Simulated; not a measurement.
# Sb chain started as a zigzag under tension and compression, part 3 of 4

Wanted: energy, moment and open channels of the Sb chain started as a zigzag from 12 % compression to 30 % stretch.

DFT PBE, plane waves, PAW; relaxation of a chain's period (the session's first sound run).

So far, conductance of the lead as this run defines it (G₀): step 4 (the chain at a fixed length, period over the relaxed period …) 2.00; step 6 (period over the relaxed period 0.92, k-mesh 1×1×22) 1.87.

## 8. The chain at a fixed length, period over the relaxed period 0.96, k-mesh 1×1×21

This step: DFT PBE, plane waves, PAW; channels and complex bands of a perfect chain.

The period is set to 0.96 times the relaxed one: the two rows can move towards or away from each other, so bond angles take up part of the strain.

Contents of input.yaml:

```yaml
crystal:
  lattice:
    - [9.0, 0.0, 0.0]
    - [0.0, 7.5, 0.0]
    - [0.0, 0.0, 3.8161654295]
  atoms:
    - { symbol: Sb, position: [0.3923221196, 0.5, 0.0], spin: 0.3 }
    - { symbol: Sb, position: [0.6076778804, 0.5, 0.5], spin: 0.3 }
magnetization:
  spin_polarized: true
kpoints:
  mp_grid: { grid: [1, 1, 21] }
scf:
  occupations: { method: fermi_dirac, width: 0.05 }
hamiltonian:
  xc: pbe
output:
  transmission:
    e_range: [-2, 2]
    de: 0.035
    kmesh: [1, 1]
    reduced_basis: true
    leads: [[0, 0]]
  stress: true
```

On the command line:

```bash
> dft run input.yaml --threads 4 --pin off --max-ram 8192MiB --backend cpu --events-out ev --progress --plain --runs-dir out
```

Numbers of over 12 decimals in the logs are rounded to 6 here.

The log of the run:

```text
[...]
Crystal: 2 atoms, lattice volume = 257.591 Å³
Basis set: ecut = 420 eV, 5063 PW (Γ)
Bands: 20, of which v1, the nominal top of the filled ones, is band 15 counted from 1 (14 counted from 0)
Symmetry: 8 space group operations
[...]
k-points: 11 of 21
[...]
Starting moments: Σ|m| = 0.6 μB on 2 of 2 sites
[...]
--- Transmission ---
  basis      : 595 plane waves across, 5 finite elements along
  points     : 1, standing for a mesh of 1 x 1
[...]
crystal 0  : Sb2, at the sites [0, 0], period 3.8162 Å: whole cells are its period
[...]
filled         : 0.4 meV under the level at which it is neutral
    channels       : 1.000000e0 up, 1.000000e0 down
[...]
[key lines of the parts left out:]
SCF converged after 13 iterations
Magnetization: 0.0000 μB (15.0000 up, 15.0000 down)
Free energy (F): -12967.819146 eV
Fermi energy:    -1.272754 eV
P = ⅓ Tr σ = 0.4027 GPa (4.027 kbar)
```

The job ended after 48 s (4 threads of Arm Neoverse V2, shared host; peak memory 0.64 GiB).

At the computed energy nearest the Fermi level there are 1 spin-up and 1 spin-down channels, and the thermal average gives 1.00 G₀.

Between step 4 and this run (period over the relaxed period 0.96 and k-mesh 1×1×21) the value for the conductance of the lead as this run defines it moves from 2.00 G₀ to 1.00 G₀ (-50 %).

## 9. Strain along the wire, period over the relaxed period 1, k-mesh 1×1×21

This step: DFT PBE, plane waves, PAW; relaxation at a fixed period.

The period is set to 1.0 times the relaxed one and the atoms relax within it, as the point of reference.

input.yaml, the sections that differ from step 8:

```yaml
crystal:
  lattice:
    - [9.0, 0.0, 0.0]
    - [0.0, 7.5, 0.0]
    - [0.0, 0.0, 3.9751723224]
  atoms:
    - { symbol: Sb, position: [0.394772086, 0.5, 0.0], spin: 0.3 }
    - { symbol: Sb, position: [0.605227914, 0.5, 0.5], spin: 0.3 }
relax:
  max_steps: 40
# magnetization, kpoints, scf, hamiltonian: as in step 8
# output: removed
```

The log of the run:

```text
[...]
Crystal: 2 atoms, lattice volume = 268.324 Å³
Basis set: ecut = 420 eV, 5267 PW (Γ), exchange–correlation on 128×108×54 points (8 copies of the dense FFT grid, shifted against one another)
Bands: 20, of which v1, the nominal top of the filled ones, is band 15 counted from 1 (14 counted from 0)
Symmetry: 8 space group operations
[...]
k-points: 11 of 21
[...]
--- Forces (eV/Å), atoms counted from 1 ---
  atom   1  Sb     0.00274796     0.00000000     0.00000000
  atom   2  Sb    -0.00274796     0.00000000     0.00000000
  max |Σ_I F_I| component: 0.00e0 eV/Å
--- Relaxed structure (2 steps of the walk, 2 accepted, 0 SCFs on fresh bases) ---
  F+E_penalty+E_count = -12967.85531204 eV   max|allowed force component| = 2.748e-3 eV/Å
  atoms:
    - { symbol: Sb, position: [0.394772086, 0.5, 0.0] }
    - { symbol: Sb, position: [0.605227914, 0.5, 0.500000] }
[key lines of the parts left out:]
SCF converged after 4 iterations
Magnetization: 0.0000 μB (15.0000 up, 15.0000 down)
Free energy (F): -12967.855312 eV
Fermi energy:    -1.500555 eV
```

Run time: 3.6 s. Hardware: 4 threads; peak memory 0.54 GiB; 13 s of CPU time.

No atom moved by 0.005 Å in the relaxation.

## 10. The chain at a fixed length, period over the relaxed period 1, k-mesh 1×1×21

This step: DFT PBE, plane waves, PAW; channels and complex bands of a perfect chain.

The period is set to 1.0 times the relaxed one, as the point of reference.

Changes to input.yaml since step 9:

```diff
@@ -16,3 +16,9 @@
   xc: pbe
-relax:
-  max_steps: 40
+output:
+  transmission:
+    e_range: [-2, 2]
+    de: 0.035
+    kmesh: [1, 1]
+    reduced_basis: true
+    leads: [[0, 0]]
+  stress: true
```

The log of the run:

```text
[...]
Crystal: 2 atoms, lattice volume = 268.324 Å³
Basis set: ecut = 420 eV, 5267 PW (Γ)
Bands: 20, of which v1, the nominal top of the filled ones, is band 15 counted from 1 (14 counted from 0)
Symmetry: 8 space group operations
[...]
k-points: 11 of 21
[...]
Starting moments: Σ|m| = 0.6 μB on 2 of 2 sites
[...]
--- Transmission ---
  basis      : 595 plane waves across, 5 finite elements along
  points     : 1, standing for a mesh of 1 x 1
[...]
crystal 0  : Sb2, at the sites [0, 0], period 3.9752 Å: whole cells are its period
[...]
filled         : 0.2 meV under the level at which it is neutral
    channels       : 1.000000e0 up, 1.000000e0 down
[...]
[key lines of the parts left out:]
SCF converged after 13 iterations
Magnetization: 0.0000 μB (15.0000 up, 15.0000 down)
Free energy (F): -12967.855317 eV
Fermi energy:    -1.500600 eV
P = ⅓ Tr σ = 0.0205 GPa (0.205 kbar)
```

The job ended after 44 s (4 threads; peak memory 0.63 GiB; 2.6 min of CPU time).

At the computed energy nearest the Fermi level there are 1 spin-up and 1 spin-down channels, and the thermal average gives 1.00 G₀.

## 11. At a strained period, period over the relaxed period 1.04, k-mesh 1×1×20

This step: DFT PBE, plane waves, PAW; relaxation at a fixed period.

The period is set to 1.04 times the relaxed one and the atoms relax within it: the two rows can move towards or away from each other, so bond angles take up part of the strain.

The cell differs from the one that the last finished run ended in (c 3.975 → 4.134 Å).

input.yaml, the sections that differ from step 10:

```yaml
crystal:
  lattice:
    - [9.0, 0.0, 0.0]
    - [0.0, 7.5, 0.0]
    - [0.0, 0.0, 4.1341792153]
  atoms:
    - { symbol: Sb, position: [0.394772086, 0.5, 0.0], spin: 0.3 }
    - { symbol: Sb, position: [0.605227914, 0.5, 0.5], spin: 0.3 }
kpoints:
  mp_grid: { grid: [1, 1, 20] }
relax:
  max_steps: 40
# magnetization, scf, hamiltonian: as in step 10
# output: removed
```

The log of the run:

```text
[...]
Crystal: 2 atoms, lattice volume = 279.057 Å³
Basis set: ecut = 420 eV, 5455 PW (Γ), exchange–correlation on 128×108×60 points (8 copies of the dense FFT grid, shifted against one another)
Bands: 20, of which v1, the nominal top of the filled ones, is band 15 counted from 1 (14 counted from 0)
Symmetry: 8 space group operations
[...]
k-points: 11 of 20
[...]
--- Forces (eV/Å), atoms counted from 1 ---
  atom   1  Sb     0.00055123     0.00000000     0.00000000
  atom   2  Sb    -0.00055123     0.00000000     0.00000000
  max |Σ_I F_I| component: 0.00e0 eV/Å
--- Relaxed structure (4 steps of the walk, 3 accepted, 0 SCFs on fresh bases) ---
  F+E_penalty+E_count = -12967.82171054 eV   max|allowed force component| = 5.512e-4 eV/Å
  atoms:
    - { symbol: Sb, position: [0.397172, 0.5, 0.0] }
    - { symbol: Sb, position: [0.602828, 0.5, 0.500000] }
[key lines of the parts left out:]
SCF converged after 5 iterations
Magnetization: 0.0000 μB (15.0000 up, 15.0000 down)
Free energy (F): -12967.821711 eV
Fermi energy:    -1.695453 eV
```

It took 7.3 s on 4 threads; peak memory 0.57 GiB.

The relaxation ends 4.4 meV an atom lower, with a largest force component of 5.5e-4 eV/Å.

## 12. The chain at a fixed length, period over the relaxed period 1.04, k-mesh 1×1×20

This step: DFT PBE, plane waves, PAW; channels and complex bands of a perfect chain.

The period is set to 1.04 times the relaxed one: the two rows can move towards or away from each other, so bond angles take up part of the strain.

input.yaml, the sections that differ from step 11:

```yaml
crystal:
  lattice:
    - [9.0, 0.0, 0.0]
    - [0.0, 7.5, 0.0]
    - [0.0, 0.0, 4.1341792153]
  atoms:
    - { symbol: Sb, position: [0.3971717164, 0.5, 0.0], spin: 0.3 }
    - { symbol: Sb, position: [0.6028282836, 0.5, 0.5], spin: 0.3 }
output:
  transmission:
    e_range: [-2, 2]
    de: 0.035
    kmesh: [1, 1]
    reduced_basis: true
    leads: [[0, 0]]
  stress: true
# magnetization, kpoints, scf, hamiltonian: as in step 11
# relax: removed
```

The log of the run:

```text
[...]
Crystal: 2 atoms, lattice volume = 279.057 Å³
Basis set: ecut = 420 eV, 5455 PW (Γ)
Bands: 20, of which v1, the nominal top of the filled ones, is band 15 counted from 1 (14 counted from 0)
Symmetry: 8 space group operations
[...]
k-points: 11 of 20
[...]
Starting moments: Σ|m| = 0.6 μB on 2 of 2 sites
[...]
--- Transmission ---
  basis      : 595 plane waves across, 6 finite elements along
  points     : 1, standing for a mesh of 1 x 1
[...]
crystal 0  : Sb2, at the sites [0, 0], period 4.1342 Å: whole cells are its period
[...]
filled         : 0.0 meV over the level at which it is neutral
    channels       : 1.000000e0 up, 1.000000e0 down
[...]
[key lines of the parts left out:]
SCF converged after 13 iterations
Magnetization: 0.0000 μB (15.0000 up, 15.0000 down)
Free energy (F): -12967.821718 eV
Fermi energy:    -1.695511 eV
P = ⅓ Tr σ = -0.2730 GPa (-2.730 kbar)
```

The job ended after 48 s (4 threads; peak memory 0.67 GiB).

At the computed energy nearest the Fermi level there are 1 spin-up and 1 spin-down channels, and the thermal average gives 1.00 G₀. The change of length costs 0.035 eV a cell and leaves no moment.

For the conductance of the lead as this run defines it, step 4 gave 2.00 G₀; this run, with period over the relaxed period 1.04 and k-mesh 1×1×20, gives 1.00 G₀ (-50 %).

## 13. At a strained period, period over the relaxed period 1.08, k-mesh 1×1×19

This step: DFT PBE, plane waves, PAW; relaxation at a fixed period.

The period is set to 1.08 times the relaxed one and the atoms relax within it: the two rows can move towards or away from each other, so bond angles take up part of the strain.

The cell differs from the one that the last finished run ended in (c 4.134 → 4.293 Å).

input.yaml, the sections that differ from step 12:

```yaml
crystal:
  lattice:
    - [9.0, 0.0, 0.0]
    - [0.0, 7.5, 0.0]
    - [0.0, 0.0, 4.2931861082]
  atoms:
    - { symbol: Sb, position: [0.394772086, 0.5, 0.0], spin: 0.3 }
    - { symbol: Sb, position: [0.605227914, 0.5, 0.5], spin: 0.3 }
kpoints:
  mp_grid: { grid: [1, 1, 19] }
relax:
  max_steps: 40
# magnetization, scf, hamiltonian: as in step 12
# output: removed
```

The log of the run:

```text
[...]
Crystal: 2 atoms, lattice volume = 289.790 Å³
Basis set: ecut = 420 eV, 5653 PW (Γ), exchange–correlation on 128×108×60 points (8 copies of the dense FFT grid, shifted against one another)
Bands: 20, of which v1, the nominal top of the filled ones, is band 15 counted from 1 (14 counted from 0)
Symmetry: 8 space group operations
[...]
k-points: 10 of 19
[...]
--- Forces (eV/Å), atoms counted from 1 ---
  atom   1  Sb     0.00302995     0.00000000     0.00000000
  atom   2  Sb    -0.00302995     0.00000000     0.00000000
  max |Σ_I F_I| component: 8.67e-19 eV/Å
--- Relaxed structure (5 steps of the walk, 4 accepted, 0 SCFs on fresh bases) ---
  F+E_penalty+E_count = -12967.73699594 eV   max|allowed force component| = 3.030e-3 eV/Å
  atoms:
    - { symbol: Sb, position: [0.399505, 0.5, 0.0] }
    - { symbol: Sb, position: [0.600495, 0.5, 0.5] }
[key lines of the parts left out:]
SCF converged after 2 iterations
Magnetization: 0.0000 μB (15.0000 up, 15.0000 down)
Free energy (F): -12967.736996 eV
Fermi energy:    -1.861641 eV
```

Elapsed: 8 s, on 4 threads; peak memory 0.56 GiB; 30 s of CPU time.

The relaxation ends 15 meV an atom lower, with a largest force component of 0.0030 eV/Å.

## 14. The chain at a fixed length, period over the relaxed period 1.08, k-mesh 1×1×19

This step: DFT PBE, plane waves, PAW; channels and complex bands of a perfect chain.

The period is set to 1.08 times the relaxed one: the two rows can move towards or away from each other, so bond angles take up part of the strain.

input.yaml, the sections that differ from step 13:

```yaml
crystal:
  lattice:
    - [9.0, 0.0, 0.0]
    - [0.0, 7.5, 0.0]
    - [0.0, 0.0, 4.2931861082]
  atoms:
    - { symbol: Sb, position: [0.3995053509, 0.5, 0.0], spin: 0.3 }
    - { symbol: Sb, position: [0.6004946491, 0.5, 0.5], spin: 0.3 }
output:
  transmission:
    e_range: [-2, 2]
    de: 0.035
    kmesh: [1, 1]
    reduced_basis: true
    leads: [[0, 0]]
  stress: true
# magnetization, kpoints, scf, hamiltonian: as in step 13
# relax: removed
```

The log of the run:

```text
[...]
Crystal: 2 atoms, lattice volume = 289.790 Å³
Basis set: ecut = 420 eV, 5653 PW (Γ)
Bands: 20, of which v1, the nominal top of the filled ones, is band 15 counted from 1 (14 counted from 0)
Symmetry: 8 space group operations
[...]
k-points: 10 of 19
[...]
Starting moments: Σ|m| = 0.6 μB on 2 of 2 sites
[...]
--- Transmission ---
  basis      : 595 plane waves across, 6 finite elements along
  points     : 1, standing for a mesh of 1 x 1
[...]
crystal 0  : Sb2, at the sites [0, 0], period 4.2932 Å: whole cells are its period
[...]
filled         : 0.9 meV over the level at which it is neutral
    channels       : 1.000000e0 up, 1.000000e0 down
[...]
[key lines of the parts left out:]
SCF converged after 13 iterations
Magnetization: 0.0000 μB (15.0000 up, 15.0000 down)
Free energy (F): -12967.737008 eV
Fermi energy:    -1.861709 eV
P = ⅓ Tr σ = -0.5106 GPa (-5.106 kbar)
```

Run time: 46 s. Hardware: 4 threads; peak memory 0.66 GiB; 2.7 min of CPU time.

At the computed energy nearest the Fermi level there are 1 spin-up and 1 spin-down channels, and the thermal average gives 1.00 G₀. The change of length costs 0.119 eV a cell and leaves no moment.

For the conductance of the lead as this run defines it, step 4 gave 2.00 G₀; this run, with period over the relaxed period 1.08 and k-mesh 1×1×19, gives 1.00 G₀ (-50 %).

## 15. Strain along the wire, period over the relaxed period 1.13, k-mesh 1×1×18

This step: DFT PBE, plane waves, PAW; relaxation at a fixed period.

The period is set to 1.13 times the relaxed one and the atoms relax within it: the two rows can move towards or away from each other, so bond angles take up part of the strain.

The cell differs from the one that the last finished run ended in (c 4.293 → 4.492 Å).

input.yaml, the sections that differ from step 14:

```yaml
crystal:
  lattice:
    - [9.0, 0.0, 0.0]
    - [0.0, 7.5, 0.0]
    - [0.0, 0.0, 4.4919447243]
  atoms:
    - { symbol: Sb, position: [0.394772086, 0.5, 0.0], spin: 0.3 }
    - { symbol: Sb, position: [0.605227914, 0.5, 0.5], spin: 0.3 }
kpoints:
  mp_grid: { grid: [1, 1, 18] }
relax:
  max_steps: 40
# magnetization, scf, hamiltonian: as in step 14
# output: removed
```

The log of the run:

```text
[...]
Crystal: 2 atoms, lattice volume = 303.206 Å³
Basis set: ecut = 420 eV, 5933 PW (Γ), exchange–correlation on 128×108×64 points (8 copies of the dense FFT grid, shifted against one another)
Bands: 20, of which v1, the nominal top of the filled ones, is band 15 counted from 1 (14 counted from 0)
Symmetry: 8 space group operations
[...]
k-points: 10 of 18
[...]
--- Forces (eV/Å), atoms counted from 1 ---
  atom   1  Sb    -0.00618077     0.00000000     0.00000000
  atom   2  Sb     0.00618077     0.00000000     0.00000000
  max |Σ_I F_I| component: 8.67e-19 eV/Å
--- Relaxed structure (5 steps of the walk, 4 accepted, 0 SCFs on fresh bases) ---
  F+E_penalty+E_count = -12967.56868577 eV   max|allowed force component| = 6.181e-3 eV/Å
  atoms:
    - { symbol: Sb, position: [0.402402, 0.5, 0.0] }
    - { symbol: Sb, position: [0.597598, 0.5, 0.5] }
[key lines of the parts left out:]
SCF converged after 2 iterations
Magnetization: 0.0000 μB (15.0000 up, 15.0000 down)
Free energy (F): -12967.568686 eV
Fermi energy:    -2.033074 eV
```

Wall time 9 s (4 threads); peak memory 0.59 GiB.

The relaxation ends 34 meV an atom lower, with a largest force component of 0.0062 eV/Å.

## 16. At a set period, period over the relaxed period 1.13, k-mesh 1×1×18

This step: DFT PBE, plane waves, PAW; channels and complex bands of a perfect chain.

The period is set to 1.13 times the relaxed one: the two rows can move towards or away from each other, so bond angles take up part of the strain.

input.yaml, the sections that differ from step 15:

```yaml
crystal:
  lattice:
    - [9.0, 0.0, 0.0]
    - [0.0, 7.5, 0.0]
    - [0.0, 0.0, 4.4919447243]
  atoms:
    - { symbol: Sb, position: [0.4024020335, 0.5, 0.0], spin: 0.3 }
    - { symbol: Sb, position: [0.5975979665, 0.5, 0.5], spin: 0.3 }
output:
  transmission:
    e_range: [-2, 2]
    de: 0.035
    kmesh: [1, 1]
    reduced_basis: true
    leads: [[0, 0]]
  stress: true
# magnetization, kpoints, scf, hamiltonian: as in step 15
# relax: removed
```

The log of the run:

```text
[...]
Crystal: 2 atoms, lattice volume = 303.206 Å³
Basis set: ecut = 420 eV, 5933 PW (Γ)
Bands: 20, of which v1, the nominal top of the filled ones, is band 15 counted from 1 (14 counted from 0)
Symmetry: 8 space group operations
[...]
k-points: 10 of 18
[...]
Starting moments: Σ|m| = 0.6 μB on 2 of 2 sites
[...]
--- Transmission ---
  basis      : 595 plane waves across, 6 finite elements along
  points     : 1, standing for a mesh of 1 x 1
[...]
crystal 0  : Sb2, at the sites [0, 0], period 4.4919 Å: whole cells are its period
[...]
filled         : 4.5 meV over the level at which it is neutral
    channels       : 1.000000e0 up, 1.000000e0 down
[...]
[key lines of the parts left out:]
SCF converged after 12 iterations
Magnetization: 0.0000 μB (15.0000 up, 15.0000 down)
Free energy (F): -12967.568717 eV
Fermi energy:    -2.033109 eV
P = ⅓ Tr σ = -0.7298 GPa (-7.298 kbar)
```

Elapsed: 44 s, on 4 threads; peak memory 0.65 GiB.

At the computed energy nearest the Fermi level there are 1 spin-up and 1 spin-down channels, and the thermal average gives 1.00 G₀. The change of length costs 0.290 eV a cell and leaves no moment.

Between step 4 and this run (period over the relaxed period 1.13 and k-mesh 1×1×18) the value for the conductance of the lead as this run defines it moves from 2.00 G₀ to 1.00 G₀ (-50 %).

(Continued in part 4 of 4.)

[Logs are printed without paths, hosts, clocks, repeated set-up lines and the standing remarks that a program may print on its own settings, such as how far it seeks lower states.]

[Hosts, paths, dates, database ids (printed as entryN), source tags and the programs' standing remarks are cut or masked in the printed files.]
